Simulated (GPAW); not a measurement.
# Calculated records

### The basis that the transmission of a Si chain with a Li atom on top of one atom needs

The cell holds 12 atoms: 11 Si and 1 Li. Its edges and angles: a = 9.000 Å, b = 9.000 Å, c = 24.200 Å, α = 90.0°, β = 90.0°, γ = 90.0°. Regions: left lead, 5 atoms (5 Si); channel, 2 atoms (1 Si and 1 Li); right lead, 5 atoms (5 Si). Vacuum lies along a and b. The structure is stacked along c, and the current runs across the ab planes.

```yaml
method: GPAW LCAO, PAW setups; Landauer transmission from Green's functions with principal layers (ASE), zero bias (and 1 further level or step)
program: GPAW 26.7.0
settings_of_one_run: DZP basis, PBE, grid spacing 0.2 Å, smearing width 0.1 eV, energies (-2, 2, 0.05) eV, broadening 0.0001 eV, 1×1×3 SCF mesh, 17 k-points along the leads, period 6.6 Å, temperature 500 K, bias (0.1, 0.2, 0.5, 1, 1.5, 2) V
cost: 6 runs, 2.3 min in all on 1 thread of Arm Neoverse V2, shared host (the runs of this entry)
notes: The geometry was built from estimated bond lengths and not relaxed, so the numbers describe this model structure. The run had no spin polarisation, so a magnetic state, which chains and small molecules with open shells often have, wasn’t tested. The currents use the zero-bias T(E) throughout, which holds only while the bias is small against the distance to the nearest feature.
conductance: 2.97 G₀
transmission_at_the_fermi_level_mean_of_the_spins: 2.97
thermopower: about 0 (under 1.5 μV/K)
```

In the dzp basis the junction conducts 2.97 G₀ at 500 K, with T = 2.97 a spin at the Fermi level; the sz basis reaches that conductance within 10 %. At the Fermi level the three most open eigenchannels pass 1.00, 1.00 and 0.98.

[Logs are printed without paths, hosts, clocks, repeated set-up lines and the standing remarks that a program may print on its own settings, such as how far it seeks lower states.]

[Hosts, paths, dates, database ids (printed as entryN), source tags and the programs' standing remarks are cut or masked in the printed files.]
